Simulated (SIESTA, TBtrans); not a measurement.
# Green-function transport: 21 atomic layers of CdS(001), S-terminated, between Ag(100) leads (relaxed at zero bias, lead layers held), part 2 of 3

Aim: how much does the transmission of 21 atomic layers of CdS(001), S-terminated, between Ag(100) leads (relaxed at zero bias, lead layers held) hang on the level of theory, and what does each level cost? The current runs along the third cell vector; the first and last atoms are layers of the leads.

SIESTA 5.4.2 and TBtrans 5.4.2; PBE, numerical atomic orbitals (DZP), PseudoDojo norm-conserving files converted to PSML; other levels are named step by step (the session's first sound run).

So far. Step 2 (Relaxing the channel): The path lists 6 of the run's 7 geometries; the energy of the last one is missing from the table. From the first geometry to the last the energy changes by -0.309 eV. Step 3 (Bulk run of the lead): SIESTA lists orbital radii in bohr. The longest on the lead's atoms, 6.90 bohr, is 3.65 Å, so two such orbitals overlap up to 7.30 Å; the nearest atoms of layers two apart are 10.58 Å apart.

## Step 4: The junction at zero bias, case PBE, DZP, periodic

This step: PBE, numerical atomic orbitals (DZP), PseudoDojo norm-conserving files converted to PSML; periodic run of the junction (SIESTA 5.4.2).

System of this step: 21 atomic layers of CdS(001), S-terminated, between Ag(100) leads as built, then relaxed. The cell holds 47 atoms: 26 Ag, 11 S and 10 Cd. Its edges and angles: a = 4.150 Å, b = 4.150 Å, c = 57.986 Å, α = 90.0°, β = 90.0°, γ = 90.0°. Regions: left electrode layer, 8 atoms (8 Ag); scattering region, 31 atoms (10 Ag, 11 S and 10 Cd); right electrode layer, 8 atoms (8 Ag). The structure's axis is c.

The junction runs as a periodic cell, and its Hamiltonian is saved for the transmission.

Contents of DEV.fdf:

```
SystemLabel DEV
NumberOfAtoms 47
NumberOfSpecies 3
%block ChemicalSpeciesLabel
  1 47 Ag
  2 16 S
  3 48 Cd
%endblock ChemicalSpeciesLabel
LatticeConstant 1.0 Ang
%block LatticeVectors
  4.150000 0.000000 0.000000
  0.000000 4.150000 0.000000
  0.000000 0.000000 57.986009
%endblock LatticeVectors
AtomicCoordinatesFormat Ang
%block AtomicCoordinatesAndAtomicSpecies
  0.000000 0.000000 1.037500 1
  2.075000 2.075000 1.037500 1
  2.075000 0.000000 3.112500 1
  0.000000 2.075000 3.112500 1
  0.000000 0.000000 5.187500 1
  2.075000 2.075000 5.187500 1
  2.075000 0.000000 7.262500 1
  0.000000 2.075000 7.262500 1
  -0.000000 0.000000 9.274971 1
  2.075000 2.075000 9.288353 1
  2.075000 0.000000 11.254287 1
  0.000000 2.075000 11.462591 1
  0.000000 -0.000000 13.061288 2
  2.075000 0.000000 14.568137 3
  2.075000 2.075000 16.017563 2
  0.000000 2.075000 17.489778 3
  0.000000 0.000000 18.959555 2
  2.075000 0.000000 20.454889 3
  2.075000 2.075000 21.950541 2
  0.000000 2.075000 23.452556 3
  0.000000 0.000000 24.952582 2
  2.075000 -0.000000 26.453866 3
  2.075000 2.075000 27.954999 2
  -0.000000 2.075000 29.456000 3
  -0.000000 0.000000 30.958473 2
  2.075000 -0.000000 32.458017 3
  2.075000 2.075000 33.960884 2
  0.000000 2.075000 35.456943 3
  -0.000000 0.000000 36.952208 2
  2.075000 0.000000 38.422450 3
  2.075000 2.075000 39.894498 2
  -0.000000 2.075000 41.343245 3
  0.000000 0.000000 42.849132 2
  2.075000 0.000000 44.450984 1
  -0.000000 2.075000 44.656273 1
  -0.000000 0.000000 46.640468 1
  2.075000 2.075000 46.628059 1
  2.075000 -0.000000 48.675791 1
  -0.000000 2.075000 48.674015 1
  0.000000 0.000000 50.723509 1
  2.075000 2.075000 50.723509 1
  2.075000 0.000000 52.798509 1
  0.000000 2.075000 52.798509 1
  0.000000 0.000000 54.873509 1
  2.075000 2.075000 54.873509 1
  2.075000 0.000000 56.948509 1
  0.000000 2.075000 56.948509 1
%endblock AtomicCoordinatesAndAtomicSpecies
XC.Functional GGA
XC.Authors PBE
PAO.BasisSize DZP
PAO.EnergyShift 0.01 Ry
PAO.SplitNorm 0.15
Mesh.Cutoff 300 Ry
ElectronicTemperature 300 K
Spin non-polarized
MaxSCFIterations 200
SCF.MustConverge true
SCF.DM.Tolerance 0.0001
SCF.H.Tolerance 0.001 eV
SCF.Mixer.Method Pulay
SCF.Mixer.Weight 0.05
SCF.Mixer.History 10
WriteMullikenPop 1
%block kgrid.MonkhorstPack
  6 0 0 0.0
  0 6 0 0.0
  0 0 2 0.0
%endblock kgrid.MonkhorstPack
%block TS.Elecs
  Left
  Right
%endblock TS.Elecs
%block TS.Elec.Left
  HS ELEC.TSHS
  DM-init bulk
  chemical-potential Left
  semi-inf-direction -A3
  electrode-position 1
  bulk true
  Eta 0.0001 eV
  Out-of-core true
  tbt.Out-of-core false
%endblock TS.Elec.Left
%block TS.Elec.Right
  HS ELEC.TSHS
  DM-init bulk
  chemical-potential Right
  semi-inf-direction +A3
  electrode-position end -1
  bulk true
  Eta 0.0001 eV
  Out-of-core true
  tbt.Out-of-core false
%endblock TS.Elec.Right
%block TS.ChemPots
  Left
  Right
%endblock TS.ChemPots
%block TS.ChemPot.Left
  mu V/2
  contour.eq
    begin
      C-Left
      T-Left
    end
%endblock TS.ChemPot.Left
%block TS.Contour.C-Left
  part circle
  from -130.0 eV + V/2 to -10 kT + V/2
  points 40
  method g-legendre
%endblock TS.Contour.C-Left
%block TS.Contour.T-Left
  part tail
  from prev to inf
  points 10
  method g-fermi
%endblock TS.Contour.T-Left
%block TS.ChemPot.Right
  mu -V/2
  contour.eq
    begin
      C-Right
      T-Right
    end
%endblock TS.ChemPot.Right
%block TS.Contour.C-Right
  part circle
  from -130.0 eV - V/2 to -10 kT - V/2
  points 40
  method g-legendre
%endblock TS.Contour.C-Right
%block TS.Contour.T-Right
  part tail
  from prev to inf
  points 10
  method g-fermi
%endblock TS.Contour.T-Right
TS.Elecs.Neglect.Principal true
TS.Contours.Eq.Pole 2.5 eV
%block TS.Contours.nEq
  neq
%endblock TS.Contours.nEq
%block TS.Contour.nEq.neq
  part line
  from -|V|/2 - 5 kT to |V|/2 + 5 kT
  delta 0.02 eV
  method mid-rule
%endblock TS.Contour.nEq.neq
Diag.ParallelOverK true
SaveElectrostaticPotential true
DM.UseSaveDM true
SolutionMethod diagon
TS.HS.Save true
```

Command:

```bash
> OMP_NUM_THREADS=1 mpirun -n 4 siesta DEV.fdf > periodic.scf0.out
```

Log:

```text
[set-up: chosen lines alone; mixer, timer, moment and ruler lines and repeats of a warning are left out throughout]
                           *  WELCOME TO SIESTA  *
reinit: Reading from file DEV.fdf
reinit: System Label: DEV
Semicore shell(s) with  8 electrons included in the valence for Ag
Semicore shell(s) with  8 electrons included in the valence for Cd
# WARNING: This information might be incomplete!
siesta: System type = bulk
initatomlists: Number of atoms, orbitals, and projectors:     47   827   846
redata: Spin configuration                          = none
redata: Mesh Cutoff                                 =   300.0000 Ry
redata: Max. number of SCF Iter                     =      200
Total number of electrons:   760.000000
siesta: k-grid: Number of k-points = 46
Attempting to read DM from file... Failed...
InitMesh: MESH = 48 x 48 x 640 = 1474560
InitMesh: Mesh cutoff (required, used) =   300.000   336.679 Ry
[...]
iscf     Eharris(eV)        E_KS(eV)     FreeEng(eV)     dDmax    Ef(eV) dHmax(eV)
   scf:    1  -159198.459309  -160175.320735  -160175.341071  1.536408 -0.711835154.179334
   scf:    2   -49454.044608  -125568.389599  -125568.425562  2.489075 -1.363874**********
   scf:    3  -158366.410002  -160494.541564  -160494.567465  2.652574 -1.114063 60.733138
   scf:    4  -160521.850782  -160518.784759  -160518.812363  0.208825 -1.252730 64.708211
   scf:    5  -160632.101699  -160583.394378  -160583.416031  0.178486 -1.547184 30.464721
   scf:    6  -160595.462860  -160594.005567  -160594.025482  0.095928 -1.706335 37.179853
   scf:    7  -160675.852779  -160647.862452  -160647.874471  0.410812 -2.283813  7.149640
   scf:    8  -160653.003680  -160652.181161  -160652.195284  0.174925 -2.524311  3.210064
   scf:    9  -160652.630116  -160652.648332  -160652.661231  0.035917 -2.503420  1.979486
   scf:   10  -160652.796198  -160652.738102  -160652.750996  0.016619 -2.511134  1.398074
   scf:   11  -160652.792594  -160652.771987  -160652.785008  0.008950 -2.532324  0.872040
   scf:   12  -160652.774324  -160652.780245  -160652.793474  0.006842 -2.560453  0.479732
   scf:   13  -160652.795518  -160652.788825  -160652.802074  0.006033 -2.583114  0.411530
   scf:   14  -160652.810139  -160652.803711  -160652.816883  0.016189 -2.608047  0.135455
   scf:   15  -160652.804042  -160652.804029  -160652.817192  0.001794 -2.616748  0.072970
   scf:   16  -160652.805527  -160652.804909  -160652.818015  0.004944 -2.628041  0.051587
   scf:   17  -160652.805853  -160652.805448  -160652.818522  0.001856 -2.628507  0.041579
   scf:   18  -160652.805678  -160652.805566  -160652.818633  0.000694 -2.629437  0.030261
   scf:   19  -160652.806065  -160652.805833  -160652.818873  0.002447 -2.634502  0.019637
   scf:   20  -160652.805873  -160652.805853  -160652.818891  0.000395 -2.635307  0.015957
   scf:   21  -160652.805976  -160652.805918  -160652.818952  0.000716 -2.636628  0.009767
   scf:   22  -160652.805982  -160652.805953  -160652.818986  0.000462 -2.637314  0.009005
   scf:   23  -160652.805970  -160652.805963  -160652.818994  0.000225 -2.637552  0.002717
   scf:   24  -160652.805964  -160652.805963  -160652.818994  0.000030 -2.637588  0.001931
   scf:   25  -160652.805964  -160652.805964  -160652.818996  0.000111 -2.637318  0.001114
   scf:   26  -160652.805963  -160652.805964  -160652.818996  0.000075 -2.637186  0.000678
SCF Convergence by DM+H criterion
max |DM_out - DM_in|         :     0.0000748340
max |H_out - H_in|      (eV) :     0.0006777280
SCF cycle converged after 26 iterations
[...]
siesta: E_KS(eV) =          -160652.8060
[...]
Max    0.152032    constrained
[...]
siesta: Final energy (eV):
siesta:  Band Struct. =  -23824.108049
siesta:       Kinetic =   55435.698260
siesta:       Hartree =  537042.398712
siesta:         Edftu =       0.000000
siesta:       Eso     =       0.000000
siesta:    Ext. field =       0.000000
siesta:         Exch. =  -22596.237950
siesta:         Corr. =   -1334.912619
siesta:     Bulk bias =       0.000000
siesta:   Exch.-corr. =  -23931.150569
siesta:  Ion-electron =-1132975.515396
siesta:       Ion-ion =  403775.763030
siesta:       Ekinion =       0.000000
siesta: D3 dispersion =       0.000000
siesta:         Total = -160652.805964
siesta:         Fermi =      -2.637186
[...]
WARNING: BASIS_ENTHALPY and BASIS_HARRIS_ENTHALPY files are deprecated. They will be removed in future releases.
[...]
Job completed
Job completed
```

The job ended after 12 min (4 MPI ranks of Arm Neoverse V1, shared host; peak memory 1.6 GiB).

This step gave:

- free energy: -160652.8190 eV
- Fermi energy: -2.637 eV
- orbitals: 827
- lead step: -0.02441 eV

This run is periodic; the leads' self-energies come in only at the next step. Counted from each run's Fermi level, the end layer's on-site energies lie 0.024 eV from those of the bulk electrode, a small step on average.

## Step 5: Transmission at zero bias, case PBE, DZP, periodic

This step: PBE, numerical atomic orbitals (DZP), PseudoDojo norm-conserving files converted to PSML; Hamiltonian of the periodic cell between leads' self-energies (TBtrans 5.4.2).

With the Hamiltonian fixed, the transmission follows on an energy grid along the real axis; no further self-consistency is needed.

Contents of TBT.fdf:

```
TS.Voltage 0 eV
TBT.HS DEV.TSHS
%block TBT.k
  8 0 0 0.0
  0 8 0 0.0
  0 0 1 0.0
%endblock TBT.k
%block TBT.Contour.line
  from -1.02 eV to 1.02 eV
  delta 0.04 eV
  method mid-rule
%endblock TBT.Contour.line
TBT.T.Bulk true
TBT.DOS.Gf true
TBT.T.Eig 3
TBT.Elecs.Eta 0.0001 eV
%include DEV.fdf
```

Command:

```bash
> OMP_NUM_THREADS=1 mpirun -n 4 tbtrans TBT.fdf > periodic.tbt0.out
```

Log:

```text
[set-up: chosen lines alone; mixer, timer, moment and ruler lines and repeats of a warning are left out throughout]
                           *  WELCOME TO TBtrans  *
reinit: Reading from file TBT.fdf
reinit: System Label: DEV
tbt: Number of transport k-points = 34
tbt: Electronic temperature (reference)             =  300.0000 K
tbt: No applied bias
tbt:           >> Electrodes <<
tbt: >> Left
tbt:   Chemical shift                               =    0.000000 eV
tbt:   Electronic temperature                       =  300.000000 K
tbt:   Electrode self-energy imaginary Eta          =  0.1000E-03 eV
tbt: >> Right
tbt:   Chemical shift                               =    0.000000 eV
tbt:   Electronic temperature                       =  300.000000 K
tbt:   Electrode self-energy imaginary Eta          =  0.1000E-03 eV
ts:              >> TBtrans contour <<
 Left principal cell is perfect!
 Right principal cell is perfect!
Region (31): [A]-device
  [ 9 -- 39 ]
  [ 1 -- 8 ]
  [ 9 -- 14 ]
  [ 40 -- 47 ]
  [ 33 -- 39 ]
Region (7): [TRI] device region
tbt: [memory] sum of electrode and sparse: 12.989 MB
tbt: Estimated file size of DEV.TBT.nc: 5.519 MB
[...]
Currents (ensure entire Fermi function window):
Left -> Right, V [V] / I [A]:  0.00000     V /  0.00000     A
Left -> Right, V [V] / P [W]:  0.00000     V /  0.00000     W
```

Elapsed: 2.9 min, on 4 MPI ranks; peak memory 0.24 GiB.

This step gave:

```
transmission at the Fermi level : 8.82e-4
open channels of the lead       : 1.828
conductance                     : 0.001171 G₀
conductance per area            : 5.27e11 S/m²
thermopower                     : -116.3 μV/K
```

One spin. Table of transmission by energy, zero at the Fermi level:

| energy (eV) | transmission |
| --- | --- |
| -1.000 | 2.0e-4 |
| -0.960 | 1.6e-4 |
| -0.880 | 1.1e-4 |
| -0.840 | 9.0e-5 |
| -0.800 | 7.8e-5 |
| -0.720 | 6.3e-5 |
| -0.680 | 5.9e-5 |
| -0.640 | 5.6e-5 |
| -0.560 | 5.4e-5 |
| -0.520 | 5.5e-5 |
| -0.440 | 6.1e-5 |
| -0.400 | 6.6e-5 |
| -0.360 | 7.4e-5 |
| -0.280 | 9.9e-5 |
| -0.240 | 1.2e-4 |
| -0.200 | 1.5e-4 |
| -0.120 | 2.6e-4 |
| -0.080 | 3.7e-4 |
| -0.040 | 5.5e-4 |
| 0.000 | 8.8e-4 |
| 0.040 | 0.00153 |
| 0.080 | 0.00293 |
| 0.120 | 0.00618 |
| 0.200 | 0.0155 |
| 0.240 | 0.0119 |
| 0.280 | 0.00852 |
| 0.360 | 0.00602 |
| 0.400 | 0.00590 |
| 0.440 | 0.00629 |
| 0.520 | 0.00877 |
| 0.560 | 0.0110 |
| 0.640 | 0.0171 |
| 0.680 | 0.0283 |
| 0.720 | 0.0678 |
| 0.800 | 0.0273 |
| 0.840 | 0.0275 |
| 0.880 | 0.0331 |
| 0.960 | 0.0635 |
| 1.000 | 0.0717 |

At the mean Fermi level; k in fractions of b1, b2. Transmission by k:

| k1 | k2 | weight | t |
| --- | --- | --- | --- |
| -0.375 | 0 | 0.03125 | 4.87e-8 |
| -0.25 | 0 | 0.03125 | 6.82e-8 |
| -0.125 | 0 | 0.03125 | 4.09e-7 |
| 0 | 0 | 0.01562 | 0.05644 |
| 0.5 | 0 | 0.01562 | 4.67e-8 |
| -0.375 | 0.125 | 0.03125 | 3.10e-10 |
| -0.25 | 0.125 | 0.03125 | 5.27e-10 |
| -0.125 | 0.125 | 0.03125 | 1.20e-10 |
| 0 | 0.125 | 0.03125 | 4.10e-7 |
| 0.125 | 0.125 | 0.03125 | 1.20e-10 |
| 0.25 | 0.125 | 0.03125 | 5.27e-10 |
| 0.375 | 0.125 | 0.03125 | 3.10e-10 |
| 0.5 | 0.125 | 0.03125 | 2.24e-10 |
| -0.375 | 0.25 | 0.03125 | 5.26e-14 |
| -0.25 | 0.25 | 0.03125 | 5.84e-13 |
| -0.125 | 0.25 | 0.03125 | 5.20e-10 |
| 0 | 0.25 | 0.03125 | 6.52e-8 |
| 0.125 | 0.25 | 0.03125 | 5.20e-10 |
| 0.25 | 0.25 | 0.03125 | 5.84e-13 |
| 0.375 | 0.25 | 0.03125 | 5.26e-14 |
| 0.5 | 0.25 | 0.03125 | 1.89e-14 |
| -0.375 | 0.375 | 0.03125 | 1.06e-11 |
| -0.25 | 0.375 | 0.03125 | 5.30e-14 |
| -0.125 | 0.375 | 0.03125 | 3.15e-10 |
| 0 | 0.375 | 0.03125 | 4.91e-8 |
| 0.125 | 0.375 | 0.03125 | 3.15e-10 |
| 0.25 | 0.375 | 0.03125 | 5.30e-14 |
| 0.375 | 0.375 | 0.03125 | 1.06e-11 |
| 0.5 | 0.375 | 0.03125 | 3.89e-13 |
| -0.375 | 0.5 | 0.03125 | 3.76e-13 |
| -0.25 | 0.5 | 0.03125 | 1.87e-14 |
| -0.125 | 0.5 | 0.03125 | 2.21e-10 |
| 0 | 0.5 | 0.01562 | 4.58e-8 |
| 0.5 | 0.5 | 0.01562 | 1.60e-15 |

Mulliken DOS an atom, one spin over height of the atomic layer and energy from the Fermi level.

Values in states/eV, 12 rows by 16 columns, each cell a mean:
```
0.112 0.068 0.033 0.020 0.017 0.011 0.008 0.007 0.008 0.012 0.015 0.016 0.024 0.052 0.096 0.111
0.125 0.069 0.029 0.016 0.019 0.021 0.023 0.024 0.027 0.024 0.019 0.015 0.021 0.048 0.103 0.149
0.109 0.066 0.025 0.010 0.008 0.006 0.006 0.006 0.006 0.007 0.007 0.008 0.016 0.046 0.093 0.118
0.116 0.066 0.021 0.006 0.003 0.002 0.001 0.001 0.001 0.001 0.002 0.004 0.013 0.044 0.098 0.130
0.118 0.067 0.020 0.006 0.004 0.003 0.003 0.003 0.004 0.004 0.003 0.004 0.012 0.044 0.097 0.123
0.119 0.068 0.019 0.005 0.003 0.002 0.002 0.002 0.003 0.003 0.002 0.004 0.012 0.045 0.097 0.118
0.122 0.070 0.019 0.004 0.001 0.001 0.000 0.000 0.000 0.001 0.001 0.003 0.011 0.046 0.100 0.130
0.123 0.073 0.019 0.004 0.001 0.000 0.000 0.000 0.000 0.000 0.001 0.003 0.012 0.048 0.104 0.154
0.121 0.075 0.019 0.004 0.001 0.000 0.000 0.000 0.000 0.000 0.001 0.003 0.013 0.050 0.100 0.136
0.104 0.078 0.020 0.004 0.001 0.000 0.000 0.000 0.000 0.000 0.001 0.003 0.014 0.054 0.095 0.118
0.097 0.085 0.022 0.005 0.002 0.001 0.000 0.000 0.000 0.000 0.001 0.004 0.016 0.059 0.092 0.095
0.102 0.111 0.026 0.007 0.003 0.001 0.000 0.000 0.000 0.001 0.001 0.005 0.020 0.078 0.105 0.099
```
Columns: height of the atomic layer (Å) from 9.28 to 48.7 (not evenly spaced); rows upwards: energy from the Fermi level (eV) from -1 to 1.

One spin. Table of open channels of the lead by energy, zero at the Fermi level:

| energy (eV) | open channels of the lead |
| --- | --- |
| -1.000 | 1.52 |
| -0.920 | 1.58 |
| -0.880 | 1.58 |
| -0.800 | 1.58 |
| -0.720 | 1.58 |
| -0.640 | 1.58 |
| -0.600 | 1.70 |
| -0.520 | 1.76 |
| -0.440 | 1.76 |
| -0.360 | 1.89 |
| -0.320 | 1.89 |
| -0.240 | 1.83 |
| -0.160 | 1.83 |
| -0.120 | 1.83 |
| -0.040 | 1.83 |
| 0.000 | 1.83 |
| 0.040 | 1.83 |
| 0.120 | 1.83 |
| 0.160 | 1.83 |
| 0.240 | 1.95 |
| 0.320 | 1.95 |
| 0.360 | 1.95 |
| 0.440 | 1.95 |
| 0.520 | 1.95 |
| 0.600 | 1.83 |
| 0.640 | 1.83 |
| 0.720 | 1.83 |
| 0.800 | 2.01 |
| 0.880 | 2.01 |
| 0.920 | 1.77 |
| 1.000 | 1.77 |

One spin; device region. The density of states, device by energy, zero at the Fermi level; read off at these points:

energy (eV), density of states, device (states/eV) and a bar from the least value:
```
   -1.000       1.57 ############
   -0.920       1.36 #####
   -0.800       1.26 ##
   -0.720       1.22 #
   -0.600       1.20 
   -0.560       1.52 ###########
   -0.520       1.48 #########
   -0.440       1.41 #######
   -0.320       1.62 ##############
   -0.240       1.49 ##########
   -0.160       1.45 ########
   -0.040       1.40 #######
    0.000       1.39 ######
    0.040       1.38 ######
    0.160       1.39 ######
    0.240       1.41 #######
    0.320       1.41 #######
    0.440       1.41 #######
    0.520       1.38 ######
    0.600       1.37 #####
    0.720       2.12 ##############################
    0.800       1.83 #####################
    0.920       1.40 ######
    1.000       1.49 #########
```

The eigenchannel transmission, channel 1 by energy, zero at the Fermi level:

energy (eV), eigenchannel transmission, channel 1 and a bar:
```
   -1.000     0.0002 
   -0.960     0.0002 
   -0.880     0.0001 
   -0.840     0.0001 
   -0.800     0.0001 
   -0.720     0.0001 
   -0.680     0.0001 
   -0.640     0.0001 
   -0.560     0.0001 
   -0.520     0.0001 
   -0.440     0.0001 
   -0.400     0.0001 
   -0.360     0.0001 
   -0.280     0.0001 
   -0.240     0.0001 
   -0.200     0.0002 
   -0.120     0.0003 
   -0.080     0.0004 
   -0.040     0.0006 
    0.000     0.0009 
    0.040     0.0015 #
    0.080     0.0029 #
    0.120     0.0062 ###
    0.200     0.0155 ######
    0.240     0.0119 #####
    0.280     0.0085 ####
    0.360     0.0060 ##
    0.400     0.0059 ##
    0.440     0.0063 ###
    0.520     0.0088 ####
    0.560     0.0110 #####
    0.640     0.0171 #######
    0.680     0.0283 ############
    0.720     0.0678 ############################
    0.800     0.0273 ###########
    0.840     0.0275 ###########
    0.880     0.0331 ##############
    0.960     0.0635 ###########################
    1.000     0.0717 ##############################
```

The conductance is 0.00117 G0. That is a thermal mean; T at the Fermi level itself gives 8.8e-4 G0. At the Fermi level one eigenchannel carries it, with T = 8.8e-4 (means over the transverse mesh). The thermopower is negative, since T(E) rises through the Fermi level. A single transverse k-point gives 100 % of T at the Fermi level, so the value hangs on the mesh. By hand: With G0 = 2e²/h = 77.48 µS, G = 0.00117 × 77.48 µS = 0.0907 µS, a resistance of 11.0 MΩ a cell. Mott's formula S = −(π²k²T/3e) d ln T/dE has the factor 7.33 µV/K × eV at 300 K; T(−0.05 eV) = 5.07e-4 and T(+0.05 eV) = 0.001880 give a slope of 13.1 per eV and S ≈ -96.0 µV/K, against -116 from the full integral. Per area that is a resistance of 1.90 Ω µm². The largest transmission lies at normal incidence, 0.056.

## Step 6: Self-consistent junction, 0 V, case basis SZP

This step: PBE, numerical atomic orbitals (SZP), PseudoDojo norm-conserving files converted to PSML; periodic run of the junction (SIESTA 5.4.2).

Changed here: basis SZP. A smaller basis is cheaper as a rule and a larger one more complete; the conductance shows what that is worth. The electrode was run again at this level first.

Changes to DEV.fdf since step 4:

```diff
@@ -66,3 +66,3 @@
 XC.Authors PBE
-PAO.BasisSize DZP
+PAO.BasisSize SZP
 PAO.EnergyShift 0.01 Ry
```

Command:

```bash
> OMP_NUM_THREADS=1 mpirun -n 4 siesta DEV.fdf > szp.scf0.out
```

Log:

```text
[...]
initatomlists: Number of atoms, orbitals, and projectors:     47   567   846
siesta: k-grid: Number of k-points = 46
Attempting to read DM from file... Failed...
InitMesh: MESH = 48 x 48 x 640 = 1474560
[...]
iscf     Eharris(eV)        E_KS(eV)     FreeEng(eV)     dDmax    Ef(eV) dHmax(eV)
[...]
scf:   24  -160643.174105  -160643.174104  -160643.187399  0.000032 -2.574940  0.004461
   scf:   25  -160643.174108  -160643.174106  -160643.187401  0.000047 -2.574987  0.004122
   scf:   26  -160643.174110  -160643.174108  -160643.187402  0.000052 -2.574969  0.001466
   scf:   27  -160643.174108  -160643.174108  -160643.187403  0.000012 -2.575021  0.000995
[...]
SCF Convergence by DM+H criterion
max |DM_out - DM_in|         :     0.0000121364
max |H_out - H_in|      (eV) :     0.0009951565
SCF cycle converged after 27 iterations
siesta:         Total = -160643.174108
siesta:         Fermi =      -2.575021
Job completed
```

Run time: 4.9 min. Hardware: 4 MPI ranks; peak memory 1.4 GiB.

This step gave:

```
free energy  : -160643.1874 eV
Fermi energy : -2.575 eV
orbitals     : 567
lead step    : -0.02685 eV
```

Counted from each run's Fermi level, the end layer's on-site energies lie 0.027 eV from those of the bulk electrode, a small step on average.

(Continued in part 3 of 3.)

[Logs are printed without paths, hosts, clocks, repeated set-up lines and the standing remarks that a program may print on its own settings, such as how far it seeks lower states.]

[Hosts, paths, dates, database ids (printed as entryN), source tags and the programs' standing remarks are cut or masked in the printed files.]

[The hand estimate by Mott's formula is printed only where it lies within 25 % of the full integral.]
